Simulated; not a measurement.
## Binding across the interface in twisted 1T-ZrS2 monolayer on bilayer, 38.21° (63 atoms)

How much energy holds the two parts of twisted 1T-ZrS2 monolayer on bilayer, 38.21° (63 atoms) together, how does it fall off with distance, and how much does it hang on the functional?

Program: an electronic-structure code. Level of theory: Kohn-Sham DFT, r2SCAN+D3(BJ), PAW (set soft_2), plane waves. Results are calculated unless marked as measured.

## (1) The structure

The cell holds 63 atoms: 21 Zr and 42 S. Its edges and angles: a = 9.683 Å, b = 9.683 Å, c = 27.090 Å, α = 90.0°, β = 90.0°, γ = 120.0°. It derives from ZrS2 (1T-ZrS2). 1T-ZrS2 (a = 3.66 Å) under 1T-ZrS2 (a = 3.66 Å), monolayer on bilayer, commensurate cell of 7 unit cells a layer, twist 38.21 deg; facing planes 3.11, 3.22 Å apart; 12 Å of vacuum; layers as built, displaced by a Gaussian of 0.01 Å. Regions: layer 1, 21 atoms (7 Zr and 14 S); layer 2, 21 atoms (7 Zr and 14 S); layer 3, 21 atoms (7 Zr and 14 S). Vacuum lies along c.

## (2) Single point at the start

The forces at the start show how far the geometry lies from a minimum of this functional.

The input, input.yaml:

```yaml
crystal:
  lattice:
    - [9.6834, 0.0, 0.0]
    - [-4.8417, 8.38607, 0.0]
    - [0.0, 0.0, 27.09]
  atoms:
    - { symbol: Zr, position: [0.99994, 0.00064, 0.27535] }
    - { symbol: S, position: [0.18859, 0.23673, 0.3296] }
    - { symbol: S, position: [0.23809, 0.04884, 0.22178] }
    - { symbol: Zr, position: [0.14211, 0.42934, 0.27499] }
    - { symbol: S, position: [0.33537, 0.66739, 0.33014] }
    - { symbol: S, position: [0.37801, 0.4747, 0.22136] }
    - { symbol: Zr, position: [0.28585, 0.85651, 0.27491] }
    - { symbol: S, position: [0.47693, 0.0966, 0.32961] }
    - { symbol: S, position: [0.52229, 0.90536, 0.22185] }
    - { symbol: Zr, position: [0.43, 0.28483, 0.27586] }
    - { symbol: S, position: [0.61923, 0.52419, 0.32986] }
    - { symbol: S, position: [0.66562, 0.33293, 0.22126] }
    - { symbol: Zr, position: [0.57066, 0.71278, 0.27527] }
    - { symbol: S, position: [0.76345, 0.95247, 0.32911] }
    - { symbol: S, position: [0.80947, 0.76228, 0.22162] }
    - { symbol: Zr, position: [0.71201, 0.14202, 0.27559] }
    - { symbol: S, position: [0.90362, 0.37986, 0.32934] }
    - { symbol: S, position: [0.95093, 0.19008, 0.22228] }
    - { symbol: Zr, position: [0.85676, 0.57094, 0.27532] }
    - { symbol: S, position: [0.04647, 0.80849, 0.32947] }
    - { symbol: S, position: [0.09494, 0.61991, 0.22082] }
    - { symbol: Zr, position: [0.19012, 0.23789, 0.49766] }
    - { symbol: S, position: [0.37967, 0.47523, 0.55216] }
    - { symbol: S, position: [0.42828, 0.28518, 0.44478] }
    - { symbol: Zr, position: [0.33389, 0.6668, 0.49754] }
    - { symbol: S, position: [0.52441, 0.90329, 0.55171] }
    - { symbol: S, position: [0.56909, 0.71533, 0.44383] }
    - { symbol: Zr, position: [0.47555, 0.09356, 0.49802] }
    - { symbol: S, position: [0.66659, 0.33367, 0.55156] }
    - { symbol: S, position: [0.71505, 0.14239, 0.44337] }
    - { symbol: Zr, position: [0.61962, 0.52202, 0.49839] }
    - { symbol: S, position: [0.80933, 0.76158, 0.55187] }
    - { symbol: S, position: [0.85895, 0.57288, 0.44364] }
    - { symbol: Zr, position: [0.76251, 0.95209, 0.49814] }
    - { symbol: S, position: [0.95386, 0.19126, 0.5508] }
    - { symbol: S, position: [0.99718, 0.99815, 0.44448] }
    - { symbol: Zr, position: [0.9041, 0.37986, 0.49814] }
    - { symbol: S, position: [0.0968, 0.61974, 0.5522] }
    - { symbol: S, position: [0.13974, 0.42661, 0.44337] }
    - { symbol: Zr, position: [0.04743, 0.81059, 0.49843] }
    - { symbol: S, position: [0.23935, 0.04896, 0.55189] }
    - { symbol: S, position: [0.28572, 0.85823, 0.4443] }
    - { symbol: Zr, position: [0.85624, 0.28675, 0.72456] }
    - { symbol: S, position: [0.62154, 0.09596, 0.7787] }
    - { symbol: S, position: [0.66837, 0.33427, 0.67044] }
    - { symbol: Zr, position: [0.71392, 0.56971, 0.72477] }
    - { symbol: S, position: [0.47532, 0.38259, 0.77843] }
    - { symbol: S, position: [0.52175, 0.61786, 0.67049] }
    - { symbol: Zr, position: [0.42845, 0.14321, 0.72484] }
    - { symbol: S, position: [0.18927, 0.95207, 0.77809] }
    - { symbol: S, position: [0.23733, 0.18916, 0.67066] }
    - { symbol: Zr, position: [0.57205, 0.85743, 0.72479] }
    - { symbol: S, position: [0.33208, 0.66598, 0.77897] }
    - { symbol: S, position: [0.38083, 0.90535, 0.67058] }
    - { symbol: Zr, position: [0.2859, 0.42899, 0.72449] }
    - { symbol: S, position: [0.04894, 0.23851, 0.77865] }
    - { symbol: S, position: [0.09528, 0.47598, 0.67106] }
    - { symbol: Zr, position: [0.99989, 0.0007, 0.72441] }
    - { symbol: S, position: [0.76422, 0.81095, 0.77813] }
    - { symbol: S, position: [0.80905, 0.04717, 0.67075] }
    - { symbol: Zr, position: [0.14392, 0.71502, 0.72402] }
    - { symbol: S, position: [0.90681, 0.52401, 0.779] }
    - { symbol: S, position: [0.95148, 0.76115, 0.67028] }
kpoints:
  mp_grid: { grid: [3, 3, 1] }
hamiltonian:
  xc: r2scan
  dispersion: d3bj
scf:
  occupations: { method: gaussian, width: 0.05 }
output:
  forces: true
```

Run with:

```console
> dft run input.yaml --threads 16 --pin off --max-ram 31232MiB --backend cpu --events-out ev --progress --plain --runs-dir out
```

Numbers of over 12 decimals in the logs are rounded to 6 here.

The program printed:

```text
Warning: the engine holds no damping parameters fitted to this dispersion correction and functional, so the run takes those fitted to r2scan beside the three-body term, which d3bj leaves out (hamiltonian.dispersion, under Limitations)
Engine: dft, x86_64-unknown-linux-gnu
Pseudopotentials: kind: paw
Pseudopotential: Zr, paw, valence charge 12, recommended cutoff 500 eV (meta_gga), Zr.paw
Pseudopotential: S, paw, valence charge 6, recommended cutoff 500 eV (meta_gga), S.paw
[... 6 lines on functional and potentials left out ...]
Crystal: 63 atoms, lattice volume = 2199.862 Å³
Basis set: ecut = 500 eV, 55929 PW (Γ), exchange–correlation on 288×288×800 points (64 copies of the dense FFT grid, shifted against one another)
Bands: 315, of which v1, the nominal top of the filled ones, is band 252 counted from 1 (251 counted from 0)
Symmetry: 1 space group operations
Space group: P1 (ITA 1), of the structure as read, at distance tolerance 1.3e-4 Å
k-points: 5 of 9 (time reversal used)
[... 7 lines on functional and potentials left out ...]
Initial density: superposition of atomic densities (neutral atoms: chi_scale 0, normalization atom), corrected by the library's trained network
Initial wavefunctions: pseudopotential atomic-orbital guess
Functional: x = r2scan, c = r2scan; τ floored in thin density (d = 2e-4 eV/Å³)
SCF iter   1: F=—  HF=-126260.334355 eV  |F-HF|=—  |Δ(HF+E_count)|=         —  Δρ=6.21e-3  dr2=1.89e0  dr2_τ=7.42e-1  ethr=1.77e-3  ⟨swp⟩=7.0  Hψ=6769  notcnv=0  defer=44
preconditioner: auto → Resta (q_TF=auto, 2.134 Å⁻¹)  ε∞=4.4  [insulator: Δε(μ)=1.492 eV  Ē_g=7.874 eV  σ=0.050 eV  W_gap=1.00  n_scr=372 (ndim 8)  ℏωp=14.5 eV  f_vac=0.338  D(μ)=0.00/eV (n_scr^D=0)  ε∞_Penn≈4.4  vacuum switching on, ρ_ref=4.5e-3 e/Å³]
SCF iter   2: F=—  HF=-126260.724197 eV  |F-HF|=—  |Δ(HF+E_count)|=   3.90e-1  Δρ=2.78e-3  dr2=1.35e-1  dr2_τ=3.81e-2  ethr=3.76e-4  ⟨swp⟩=4.0  Hψ=3074  notcnv=0  defer=258
SCF iter   3: F=—  HF=-126260.729407 eV  |F-HF|=—  |Δ(HF+E_count)|=   5.21e-3  Δρ=1.17e-3  dr2=2.52e-2  dr2_τ=1.15e-3  ethr=2.69e-5  ⟨swp⟩=3.0  Hψ=2762  notcnv=0  defer=143
automatic band count: iteration 3 solves 292 bands in place of 315: the levels show a gap, and the empty bands left out lie too high to hold charge; the band table lists the bands solved (type scf.n_extra_bands for more)
SCF iter   4: F=—  HF=-126260.732547 eV  |F-HF|=—  |Δ(HF+E_count)|=   3.14e-3  Δρ=1.87e-4  dr2=2.73e-3  dr2_τ=1.17e-4  ethr=4.99e-6  ⟨swp⟩=2.0  Hψ=1926  notcnv=0  defer=143
SCF iter   5: F=—  HF=-126260.732862 eV  |F-HF|=—  |Δ(HF+E_count)|=   3.14e-4  Δρ=8.66e-5  dr2=6.91e-4  dr2_τ=1.99e-5  ethr=5.42e-7  ⟨swp⟩=2.0  Hψ=1940  notcnv=0  defer=143
SCF iter   6: F=—  HF=-126260.733087 eV  |F-HF|=—  |Δ(HF+E_count)|=   2.25e-4  Δρ=3.58e-5  dr2=9.70e-5  dr2_τ=1.37e-6  ethr=1.37e-7  ⟨swp⟩=2.0  Hψ=1946  notcnv=0  defer=143
SCF iter   7: F=—  HF=-126260.733371 eV  |F-HF|=—  |Δ(HF+E_count)|=   2.85e-4  Δρ=1.04e-5  dr2=1.01e-5  dr2_τ=3.81e-7  ethr=1.92e-8  ⟨swp⟩=2.0  Hψ=2181  notcnv=0  defer=143
SCF iter   8: F=—  HF=-126260.733379 eV  |F-HF|=—  |Δ(HF+E_count)|=   7.58e-6  Δρ=4.05e-6  dr2=1.17e-6  dr2_τ=5.79e-8  ethr=2.01e-9  ⟨swp⟩=2.0  Hψ=1963  notcnv=0  defer=143
SCF iter   9: F=-126260.733380 eV  HF=-126260.733380 eV  |F-HF|=4.97e-8  |Δ(HF+E_count)|=   1.11e-6  Δρ=1.22e-6  dr2=8.25e-8  dr2_τ=4.25e-9  ethr=1.98e-11  ⟨swp⟩=4.0  Hψ=6646  notcnv=0
SCF 1 converged in 9 iterations: F = -126260.733380 eV  dr2 = 8.25e-8
  greatest PAW one-centre occupation: 0.989 electrons in one spin orbital (limit 2), on the Zr atom at site 33 (counted from 0), in its partial waves of l = 1
SCF converged after 9 iterations
Free energy (F): -126260.733380 eV
Harris-Foulkes:  -126260.733380 eV  (|F-HF|=4.97e-8)
Internal energy: -126260.733380 eV  (E = F + TS)
E sigma→0 (E₀):  -126260.733380 eV
Fermi energy:    2.735355 eV
--- Per-component energies (eV) ---
  E_band       = -6186.119827
  E_kinetic    = 11449.274629
  E_local      = -183262.572189  (includes V_loc(G=0)·N_el)
  E_nonlocal   = 2804.392299
  E_hartree    = 86341.498169
  E_xc         = -7143.294597
  E_vxc        = -8423.618009  (∫ρ·V_xc dr)
  E_paw        = -87968.655507  (= ΣΔE_a)
  E_vpaw       = -1884.119792  (= ΣTr[D̂ρ^β])
  E_aug_tail   = 0.000245  (compensation charges beyond the density's cutoff)
  E_vtau       = 447.441815  (kinetic-family band-sum trace: ∫τ·v_τ [+ j·A + Jᵃ·Aᵃ] dr)
  E_ewald      = 51535.409303
  E_disp       = -8.715954  (pairwise vdW)
  E_core_change = -8.069778  (= ΣΔE_core)
  E_smearing   = -0.000000  (= −TS)
  E_closure    = 0.000000  (closes the sum)
  Σ components = -126260.733380   (vs F -126260.733380, Δ=0.00e0)
--- Forces (eV/Å), atoms counted from 1 ---
  atom   1  Zr     0.05279062    -0.03644604     0.13524859
  atom   2  S      0.05617175     0.13637175    -0.27096418
  atom   3  S      0.08907275    -0.04271157     0.11127293
  atom   4  Zr     0.11769430    -0.08180310     0.21958646
  atom   5  S     -0.15245004    -0.02824805    -0.41385929
  atom   6  S      0.14143210     0.07192659     0.22399713
  atom   7  Zr    -0.15422354    -0.03904760     0.22913831
  atom   8  S     -0.05034328    -0.12809343    -0.14070664
  atom   9  S      0.10115344    -0.06772598     0.03622691
  atom  10  Zr    -0.30029312     0.07892254     0.04088449
  atom  11  S     -0.00743682    -0.01286525    -0.29983462
  atom  12  S      0.01350079     0.00383004     0.17700217
  atom  13  Zr     0.00755889     0.01694809     0.07985524
  atom  14  S     -0.17985767    -0.05391339    -0.15957820
[...]
atom  62  S     -0.13907759     0.01834152    -0.27204751
  atom  63  S      0.04570513    -0.02158813     0.26087708
  max |Σ_I F_I| component: 6.13e-5 eV/Å
```

Elapsed: 74 s, on 16 threads of AMD EPYC 7R43, shared host; peak memory 19 GiB.

Notices of the run: dispersion damping borrowed.

The r.m.s. force at the start is 0.13 eV/Å.

## (3) Relaxation

With the cell held, the atoms are moved downhill towards a nearby minimum.

The input, input.yaml:

```yaml
crystal:
  lattice:
    - [9.6834, 0.0, 0.0]
    - [-4.8417, 8.38607, 0.0]
    - [0.0, 0.0, 27.09]
  atoms:
    [... the 63 atom lines of step 2 ...]
kpoints:
  mp_grid: { grid: [3, 3, 1] }
hamiltonian:
  xc: r2scan
  dispersion: d3bj
scf:
  occupations: { method: gaussian, width: 0.05 }
output:
  forces: true
relax:
  f_tol: 0.05
  max_steps: 120
```

The program printed:

```text
[...]
Crystal: 63 atoms, lattice volume = 2199.862 Å³
Basis set: ecut = 500 eV, 55929 PW (Γ), exchange–correlation on 288×288×800 points (64 copies of the dense FFT grid, shifted against one another)
Bands: 315, of which v1, the nominal top of the filled ones, is band 252 counted from 1 (251 counted from 0)
Symmetry: 1 space group operations
[...]
k-points: 5 of 9 (time reversal used)
[...]
SCF iter   1: F=—  HF=-126260.334357 eV  |F-HF|=—  |Δ(HF+E_count)|=         —  Δρ=6.21e-3  dr2=1.89e0  dr2_τ=7.42e-1  ethr=1.77e-3  ⟨swp⟩=7.0  Hψ=6769  notcnv=0  defer=44
[...]
SCF iter   8: F=-126260.733379 eV  HF=-126260.733379 eV  |F-HF|=5.56e-7  |Δ(HF+E_count)|=   7.48e-6  Δρ=4.07e-6  dr2=1.21e-6  dr2_τ=6.39e-8  ethr=1.99e-9  ⟨swp⟩=2.0  Hψ=4175  notcnv=0
SCF 1 converged in 8 iterations: F = -126260.733379 eV  dr2 = 1.21e-6
[...]
relax step   1: F+E_penalty+E_count = -126260.73337950 eV  Δ(F+E_penalty+E_count) = +0.000e0 eV  max|allowed force component| = 4.140e-1 eV/Å  Δτ_max = 0.0000 Å  (8 SCF iters, dr2 threshold 6.25e-5 eV, accepted)
[...]
relax step   2: F+E_penalty+E_count = -126260.56145544 eV  Δ(F+E_penalty+E_count) = +1.719e-1 eV  max|allowed force component| = 6.609e-1 eV/Å  Δτ_max = 0.1609 Å  (7 SCF iters, dr2 threshold 1.07e-5 eV, rejected (line search))
[...]
relax step   3: F+E_penalty+E_count = -126260.87594394 eV  Δ(F+E_penalty+E_count) = -1.426e-1 eV  max|allowed force component| = 4.663e-2 eV/Å  Δτ_max = 0.0435 Å  (9 SCF iters, accepted)
[...]
SCF iter   2: F=-126260.875944 eV  HF=-126260.875944 eV  |F-HF|=2.62e-8  |Δ(HF+E_count)|=   1.86e-8  Δρ=4.49e-7  dr2=1.93e-8  dr2_τ=6.05e-10  ethr=1.36e-11  ⟨swp⟩=4.0  Hψ=3942  notcnv=0
SCF 4 converged in 2 iterations: F = -126260.875944 eV  dr2 = 1.93e-8
SCF converged after 2 iterations
Free energy (F): -126260.875944 eV
[...]
Internal energy: -126260.875944 eV  (E = F + TS)
E sigma→0 (E₀):  -126260.875944 eV
Fermi energy:    2.731101 eV
[...]
Σ components = -126260.875944   (vs F -126260.875944, Δ=0.00e0)
--- Forces (eV/Å), atoms counted from 1 ---
  atom   1  Zr    -0.00092148     0.00313928    -0.02080525
  atom   2  S     -0.00024928    -0.00306726     0.00197814
  atom   3  S     -0.00654474    -0.00312455     0.01542116
  atom   4  Zr    -0.00290849    -0.00317184    -0.01841408
[...]
atom  63  S      0.00706943     0.00861215    -0.00139882
  max |Σ_I F_I| component: 5.91e-5 eV/Å
--- Relaxed structure (3 steps of the walk, 2 accepted, 0 SCFs on fresh bases) ---
  F+E_penalty+E_count = -126260.87594394 eV   max|allowed force component| = 4.663e-2 eV/Å
  atoms:
    - { symbol: Zr, position: [0.999596, -0.000252448, 0.276108] }
    - { symbol: S, position: [0.190084, 0.238064, 0.329413] }
    - { symbol: S, position: [0.237747, 0.047689, 0.222499] }
    - { symbol: Zr, position: [0.142630, 0.428574, 0.275992] }
[...]
- { symbol: S, position: [0.952326, 0.761428, 0.670691] }
```

Wall time 3.1 min (16 threads); peak memory 19 GiB.

The relaxation converged after 3 steps, 0.143 eV below its start, with a largest force component of 0.047 eV/Å.

(Continued in part 2 of 3.)

[Logs are printed without paths, hosts, clocks, repeated set-up lines and the standing remarks that a program may print on its own settings, such as how far it seeks lower states.]

[Hosts, paths, dates, database ids (printed as entryN), source tags and the programs' standing remarks are cut or masked in the printed files.]
